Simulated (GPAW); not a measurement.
# Core-hole calculation of the O K edge in fluorite (ZrO2)₁₋ₓ(TiO2)ₓ at x = 0, part 2 of 2

Aim: the O K edge in fluorite (ZrO2)₁₋ₓ(TiO2)ₓ at x = 0, one member of a composition series.

GPAW 26.7.0; X-ray absorption from dipole matrix elements to empty bands, plane-wave PAW PBE.

So far. Step 2 (Ground state of the crystal): The mesh shows a gap of 3.36 eV. The excited electron is kept all the same, so that all members of the series, with or without a gap, are treated alike.

## (4) Spectrum with XCH, O atom 2

The holes are 5.1 Å apart. In GPAW the data set carries the hole's charge, so charge=0 means a charged cell and charge=-1 a neutral one. The excited electron is kept in the cell, where it fills the lowest empty states and screens the hole. After the field has converged, empty bands are computed with the density fixed and the dipole matrix elements are summed.

The absorber has 4 Zr at 2.20 Å (tetrahedral).

Contents of xas.py:

```python
import numpy as np
from ase import Atoms
from ase.parallel import parprint, paropen
from gpaw import GPAW, PW, FermiDirac, Mixer, MixerDif, setup_paths
from gpaw.test import gen
setup_paths.insert(0, '.')
gen('O', name='fch1s', xcname='PBE', corehole=(1, 0, 1), write_xml=True)
from gpaw.mpi import world
world.barrier()

atoms = Atoms('ZrO2ZrO2ZrO2ZrO2ZrO2ZrO2ZrO2ZrO2',
    cell=[[10.18, 0, 0],
     [0, 5.09, 0],
     [0, 0, 5.09]],
    scaled_positions=[[0, 0, 0],
     [0.125, 0.25, 0.25],
     [0.375, 0.75, 0.75],
     [0, 0.5, 0.5],
     [0.125, 0.75, 0.75],
     [0.375, 0.25, 0.25],
     [0.25, 0, 0.5],
     [0.375, 0.25, 0.75],
     [0.125, 0.75, 0.25],
     [0.25, 0.5, 0],
     [0.375, 0.75, 0.25],
     [0.125, 0.25, 0.75],
     [0.5, 0, 0],
     [0.625, 0.25, 0.25],
     [0.875, 0.75, 0.75],
     [0.5, 0.5, 0.5],
     [0.625, 0.75, 0.75],
     [0.875, 0.25, 0.25],
     [0.75, 0, 0.5],
     [0.875, 0.25, 0.75],
     [0.625, 0.75, 0.25],
     [0.75, 0.5, 0],
     [0.875, 0.75, 0.25],
     [0.625, 0.25, 0.75]],
    pbc=True)
atoms.calc = calc = GPAW(legacy_gpaw=True, mode=PW(500, force_complex_dtype=True), xc='PBE', setups={1: 'fch1s'},
    kpts={'size': (2, 4, 4), 'gamma': True}, occupations=FermiDirac(0.04),
    charge=-1, mixer=Mixer(0.1, 5, 50), maxiter=150,
    convergence={'density': 0.0001, 'eigenstates': 1e-6}, txt='scf.txt')
energy = atoms.get_potential_energy() + calc.get_reference_energy()
ef = calc.get_fermi_level()
out = dict(energy=energy, fermi=ef, forces=atoms.get_forces().tolist())
parprint(f'all-electron energy {energy:.4f} eV, Fermi level {ef:.4f} eV')
ev = np.array([[calc.get_eigenvalues(k, s) for k in range(len(calc.get_ibz_k_points()))] for s in range(calc.get_number_of_spins())])
out['homo'], out['lumo'], out['counts'] = ev[ev < ef].max(), ev[ev > ef].min(), sorted(set((ev < ef).sum((0, 2)).tolist()))
out['filled'] = (ev[:, 0] < ef).sum(1).tolist()

from ase.units import Ha
from gpaw.xas import dipole_matrix_elements
nb = int(calc.get_number_of_electrons() / 2) + 176
top, nb = nb, nb + 8 + nb // 12
nscf = calc.fixed_density(kpts={'size': (3, 5, 5), 'gamma': True}, nbands=nb,
    convergence={'bands': top, 'eigenstates': 5e-3}, maxiter=60, txt='nscf.txt')
cell = atoms.cell.array
ops = [cell.T @ U.T @ np.linalg.inv(cell.T) for U in nscf.wfs.kd.symmetry.op_scc]
filled = [96]  # bands filled in the ground state, by spin
E = np.arange(-6, 30, 0.1)
fwhm = np.interp(E, [4, 25], [0.9, 3.5])
Y, X, zero, highest = 0, 0, 1e9, 1e9
for spin in range(nscf.get_number_of_spins()):
    wfs = nscf.wfs
    mine = wfs.bd.get_slice()  # this rank's bands
    A = dipole_matrix_elements(wfs.setups[1])
    eps = np.zeros((wfs.kd.nibzkpts, nb))
    d = np.zeros((3, A.shape[1], wfs.kd.nibzkpts, nb), complex)
    for kpt in wfs.kpt_u:
        if kpt.s == spin and 1 in kpt.P_ani:
            eps[kpt.k, mine] = kpt.eps_n * Ha
            d[:, :, kpt.k, mine] = (kpt.weight * wfs.nspins / 2) ** 0.5 * np.inner(A, kpt.P_ani[1])
    world.sum(eps)
    world.sum(d)
    T = np.einsum('amkn,bmkn->abkn', d, d.conj()).real
    T = sum(np.einsum('ai,ijkn,bj->abkn', R, T, R) for R in ops) / len(ops)
    empty = np.ones_like(eps, bool) & (np.arange(nb) >= filled[spin])
    zero, highest = min(zero, eps[empty].min()), min(highest, eps[:, top - 1].min())
    lines = [(eps, T, empty)] if spin == 0 else lines + [(eps, T, empty)]
for eps, T, empty in lines:
    f = np.einsum('aakn->akn', T).reshape(3, -1)
    x = eps.ravel() - zero
    w = np.interp(x, E, fwhm) / 2.35482
    g = np.exp(-0.5 * ((E[:, None] - x) / w) ** 2) / (w * (2 * np.pi) ** 0.5)
    Y = Y + (f * empty.ravel()) @ g.T
    X = X + (f * ~empty.ravel()) @ g.T
out.update(E=E.round(2).tolist(), xas=Y.tolist(), xes=X.tolist(), zero=zero, valid=highest - zero, nk=len(eps), nb=nb)
for i in range(0, len(E), 10):
    parprint(f'{E[i]:7.2f}', *(f'{v:10.3e}' for v in Y[:, i]))
import json
with paropen('out.json', 'w') as f:
    json.dump(out, f)
```

Command:

```console
$ OMP_NUM_THREADS=1 mpirun -n 4 gpaw python xas.py
```

Numbers of over 12 decimals in the logs are rounded to 6 here.

Log:

```text
Input parameters:
  charge: -1
  convergence: {density: 0.0001,
                eigenstates: 1e-06}
  kpts: {gamma: True,
         size: (2, 4, 4)}
  maxiter: 150
  mixer: {backend: pulay,
          beta: 0.1,
          method: separate,
          nmaxold: 5,
          weight: 50}
  mode: {ecut: 500.0,
         force_complex_dtype: True,
         name: pw}
  occupations: {fixmagmom: False,
                name: fermi-dirac,
                width: 0.04}
  setups: {1: fch1s}
  xc: PBE

Initialize ...

[... PAW data sets ...]

Reference energy: -815247.407768  # eV

Spin-paired calculation

[... convergence settings ...]
Symmetries present (total): 2
  [... symmetry matrices ...]

32 k-points: 2 x 4 x 4 Monkhorst-Pack grid + [1/4,1/8,1/8]
14 k-points in the irreducible part of the Brillouin zone
       k-points in crystal coordinates                weights
   0:     0.00000000    0.00000000    0.00000000          1/32
   1:     0.00000000    0.25000000   -0.25000000          2/32
   2:     0.00000000    0.25000000    0.00000000          4/32
   3:     0.00000000    0.25000000    0.25000000          2/32
   4:     0.00000000    0.50000000    0.00000000          2/32
   5:     0.00000000    0.50000000    0.25000000          4/32
   6:     0.00000000    0.50000000    0.50000000          1/32
   7:     0.50000000    0.00000000    0.00000000          1/32
   8:     0.50000000    0.25000000   -0.25000000          2/32
   9:     0.50000000    0.25000000    0.00000000          4/32
          ...
  13:     0.50000000    0.50000000    0.50000000          1/32

Wave functions: Plane wave expansion
  Cutoff energy: 500.000 eV
  Number of coefficients (min, max): 6658, 6769
  Pulay-stress correction: 0.000000 eV/Ang^3 (de/decut=0.000000)
  Using FFTW library
  Wavefunction extrapolation:
    Improved wavefunction reuse through dual PAW basis

Occupation numbers: Fermi-Dirac:
  width: 0.0400  # eV

Eigensolver
   Davidson(niter=2)

Densities:
  Coarse grid: 54*27*27 grid
  Fine grid: 108*54*54 grid
  Total Charge: 0.000000

Density mixing:
  Method: separate
  Backend: pulay
  Linear mixing parameter: 0.1
  old densities: 5
  Width of damping distribution: 1.1
  Damping of long wavelength oscillations: 50

[... Hamiltonian set-up ...]
Number of atoms: 24
Number of atomic orbitals: 168
Number of bands in calculation: 120
Number of valence electrons: 193
Bands to converge: occupied

... initialized

Initializing position-dependent things.

Density initialized from atomic densities
Creating initial wave functions:
  120 bands from LCAO basis set

Positions:
   0 Zr     0.000000    0.000000    0.000000    ( 0.0000,  0.0000,  0.0000)
   1 O      1.272500    1.272500    1.272500    ( 0.0000,  0.0000,  0.0000)
   2 O      3.817500    3.817500    3.817500    ( 0.0000,  0.0000,  0.0000)
   3 Zr     0.000000    2.545000    2.545000    ( 0.0000,  0.0000,  0.0000)
   4 O      1.272500    3.817500    3.817500    ( 0.0000,  0.0000,  0.0000)
   5 O      3.817500    1.272500    1.272500    ( 0.0000,  0.0000,  0.0000)
   6 Zr     2.545000    0.000000    2.545000    ( 0.0000,  0.0000,  0.0000)
[...]
21 Zr     7.635000    2.545000    0.000000    ( 0.0000,  0.0000,  0.0000)
  22 O      8.907500    3.817500    1.272500    ( 0.0000,  0.0000,  0.0000)
  23 O      6.362500    1.272500    3.817500    ( 0.0000,  0.0000,  0.0000)

Unit cell:
           periodic     x           y           z      points  spacing
  1. axis:    yes   10.180000    0.000000    0.000000    54     0.1885
  2. axis:    yes    0.000000    5.090000    0.000000    27     0.1885
  3. axis:    yes    0.000000    0.000000    5.090000    27     0.1885

  Lengths:  10.180000   5.090000   5.090000
  Angles:   90.000000  90.000000  90.000000

Effective grid spacing dv^(1/3) = 0.1885

iter:   1  -266.331013
iter:   2  -249.596659   -0.44  -0.92
iter:   3  -232.192889   +0.27  -1.02
iter:   4  -232.277427   -0.94  -1.36
iter:   5  -233.349587   -1.27  -1.39
iter:   6  -232.367370   -0.88  -1.44
iter:   7  -232.133171   -2.08  -2.05
iter:   8  -232.092857   -1.77  -2.13
iter:   9  -232.046285c  -2.73  -2.34
iter:  10  -232.119778c  -2.07  -2.62
iter:  11  -232.041729c  -2.56  -2.33
iter:  12  -232.044275c  -3.00  -2.93
iter:  13  -232.042690c  -3.85  -3.03
iter:  14  -232.042989c  -4.28  -3.30
iter:  15  -232.043469c  -4.24  -3.41
iter:  16  -232.043768c  -4.42  -3.59
iter:  17  -232.043931c  -4.64  -3.67
iter:  18  -232.044020c  -4.89  -3.82
iter:  19  -232.044036c  -5.44  -4.09c
iter:  20  -232.044042c  -5.99  -4.26c
iter:  21  -232.044045c  -6.22c -4.37c

Converged after 21 iterations.

Dipole moment: (-0.829578, -0.365188, -0.365188) |e|*Ang

Energy contributions relative to reference atoms: (reference = -815247.407768)

Kinetic:       +186.020673
Potential:     -211.245110
External:        +0.000000
XC:            -208.432072
Entropy (-ST):   -0.051676
Local:           +1.638302
SIC:             +0.000000
--------------------------
Free energy:   -232.069883
Extrapolated:  -232.044045

Showing only first 2 kpts
 Kpt  Band  Eigenvalues  Occupancy
  0    94      8.22557    2.00000
  0    95      8.22564    2.00000
  0    96     11.53389    1.99873
  0    97     11.55260    1.99797

  1    94      7.62195    2.00000
  1    95      7.84229    2.00000
  1    96     11.87911    0.43888
[...]
Fermi level: 11.82835

No gap
No difference between direct/indirect transitions

Forces in eV/Ang:
  0 Zr   -1.96899   -1.69052   -1.69052
  1 O     0.01141    0.01709    0.01709
  2 O    -0.47187   -0.00708   -0.00708
  3 Zr   -1.96962    1.69092    1.69092
  4 O     0.00725   -0.00737   -0.00737
  5 O    -0.91649    0.00733    0.00733
  6 Zr    1.96897   -1.69098    1.69079
[...]
21 Zr   -0.25882    0.06701   -0.06685
 22 O     0.16020   -0.00744    0.00726
 23 O     0.00765    0.00729   -0.00730
Scalar-relativistic atomic PBE calculation for O (Oxygen, Z=8)
Core hole in 1s state (1s occupation: 1.0)
300 radial gridpoints.
|------------------------------------------------|
|------------------------------------------------|
[... the atom generator's iteration count ...]

Energy contributions:
-------------------------
Kinetic:      +54.482386
XC:            -6.221029
Potential:   -102.872811
-------------------------
Total:        -54.611454

state      eigenvalue         ekin         rmax
-----------------------------------------------
1s^1.0 :   -21.894578    30.998381        0.126
2s^2.0 :    -1.608483     4.112072        0.796
2p^4.0 :    -1.062351     3.814965        0.685
-----------------------------------------------
(units: Bohr and Hartree)

Generating PAW setup
Kinetic energy of the core from tauc = 31.023928
Cutoffs:
rc(s)=1.300
rc(p)=1.130
rc(d)=1.170
rc(vbar)=1.300
rc(comp)=1.260
rc(nct)=1.300

Kinetic energy of the core states: 30.998381
Charge: 1.0
Core electrons: 1.0
Valence electrons: 6.0
Pseudo-core charge: 0.000187
Shape function alpha=6.299
Pseudo-electron charge 5.288669
state    eigenvalue         norm
--------------------------------
2s(2) :    -1.608483     1.066038
*s    :    -0.608483
2p(4) :    -1.062351     0.789101
*p    :    -0.062351
*d    :     0.000000
--------------------------------

Diagonalizing with gridspacing h=0.050

state   all-electron     PAW
-------------------------------
2s:      -1.608483    -1.609927
2p:      -1.062351    -1.068630
*d:                   -0.061610
*f:                   -0.013338
-------------------------------
all-electron energy -815479.4518 eV, Fermi level 11.8284 eV
[...]
27.00  2.842e-05  3.027e-05  3.027e-05
  28.00  2.959e-05  3.080e-05  3.080e-05
  29.00  3.271e-05  3.289e-05  3.289e-05
```

Wall time 4.3 min (4 MPI ranks of AMD EPYC 9B14 (Zen 4), shared host); peak memory 0.8 GiB; 17 min of CPU time.

The O K spectrum, O atom 2, excited-electron core hole (neutral cell) (energy from the bottom of the conduction band, which holds the excited electron; intensity scaled to a mean of 1 over the first 20 eV):

| E (eV) | intensity |
| --- | --- |
| -2.0 | 0.00 |
| -1.5 | 0.00 |
| -1.0 | 0.00 |
| -0.5 | 0.07 |
| 0.0 | 0.78 |
| 0.5 | 1.76 |
| 1.0 | 1.06 |
| 1.5 | 0.28 |
| 2.0 | 0.14 |
| 2.5 | 0.71 |
| 3.0 | 1.93 |
| 3.5 | 2.99 |
| 4.0 | 3.00 |
| 4.5 | 1.68 |
| 5.0 | 0.94 |
| 5.5 | 0.74 |
| 6.0 | 0.70 |
| 6.5 | 0.68 |
| 7.0 | 0.60 |
| 7.5 | 0.51 |
| 8.0 | 0.40 |
| 8.5 | 0.30 |
| 9.0 | 0.32 |
| 9.5 | 0.57 |
| 10.0 | 0.98 |
| 10.5 | 1.33 |
| 11.0 | 1.46 |
| 11.5 | 1.43 |
| 12.0 | 1.37 |
| 12.5 | 1.33 |
| 13.0 | 1.28 |
| 13.5 | 1.17 |
| 14.0 | 1.04 |
| 14.5 | 0.94 |
| 15.0 | 0.90 |
| 15.5 | 0.90 |
| 16.0 | 0.89 |
| 16.5 | 0.84 |
| 17.0 | 0.76 |
| 17.5 | 0.67 |
| 18.0 | 0.60 |
| 18.5 | 0.58 |
| 19.0 | 0.61 |
| 19.5 | 0.69 |
| 20.0 | 0.80 |
| 20.5 | 0.93 |
| 21.0 | 1.05 |
| 21.5 | 1.14 |
| 22.0 | 1.18 |
| 22.5 | 1.15 |
| 23.0 | 1.06 |
| 23.5 | 0.93 |
| 24.0 | 0.80 |
| 24.5 | 0.67 |
| 25.0 | 0.58 |
| 25.5 | 0.52 |
| 26.0 | 0.49 |
| 26.5 | 0.48 |
| 27.0 | 0.48 |
| 27.5 | 0.49 |
| 28.0 | 0.49 |
| 28.5 | 0.51 |
| 29.0 | 0.53 |
| 29.5 | 0.58 |

Main maxima below 24 eV (height): 0.5 eV (1.76), 3.8 eV (3.23), 11.1 eV (1.46) and 22.0 eV (1.18). A K edge sees empty p states; the first features are O p mixed into the empty d states of the Zr neighbours, and the broad ones above probably into the cations' higher empty bands.

The total-energy difference is 539.83 eV. One term is added: -8.91 eV, since the hole is spin-paired here and a spin-polarised one costs that much less in the free atom (computed apart). The photon energy is then 530.92 eV. The functional leaves an error of a few eV in such absolute values.

## (5) What came out

- absorber and edge: O K, atom 2 of the ground-state input (counted from 1)
- surroundings: 4 Zr at 2.20 Å (tetrahedral)
- highest intensity below 16 eV: 3.8 eV above the zero, height 3.23
- photon energy of the zero, with the added terms: 530.9 eV (raw 539.8 eV; uncertain by a few eV)

The O K edge of atom 2, with 4 Zr at 2.20 Å (tetrahedral), has its highest intensity of the first 16 eV at 3.8 eV above the zero, near 535 eV in photon energy (uncertain by a few eV), 3.2 times the mean level of the first 20 eV (Gaussian full width 0.9 eV up to 4 eV, rising linearly to 3.5 eV at 25 eV). The holes are only 5.1 Å apart, so the shape is probably not converged with cell size; no larger cell was run here. The mesh is coarse (0.25 Å⁻¹ between points), so small maxima may be mesh ripples. Lifetime broadening is put in by hand, and intensities beyond about 20 eV depend on it and on the partial waves.

[Banner, clock and machine lines of the logs are left out without a mark of their own.]

[Logs are printed without paths, hosts, clocks, repeated set-up lines and the standing remarks that a program may print on its own settings, such as how far it seeks lower states.]

[Hosts, paths, dates, database ids (printed as entryN), source tags and the programs' standing remarks are cut or masked in the printed files.]

[Lists of maxima count a maximum above −3 eV only where it reaches 4 % of the highest in the window and stands out from its surroundings by 2 % of it (1.5 % where it reaches 55 %); shoulders and weaker maxima are passed over, and of the rest the first, up to two pre-edge ones and the few strongest are named.]
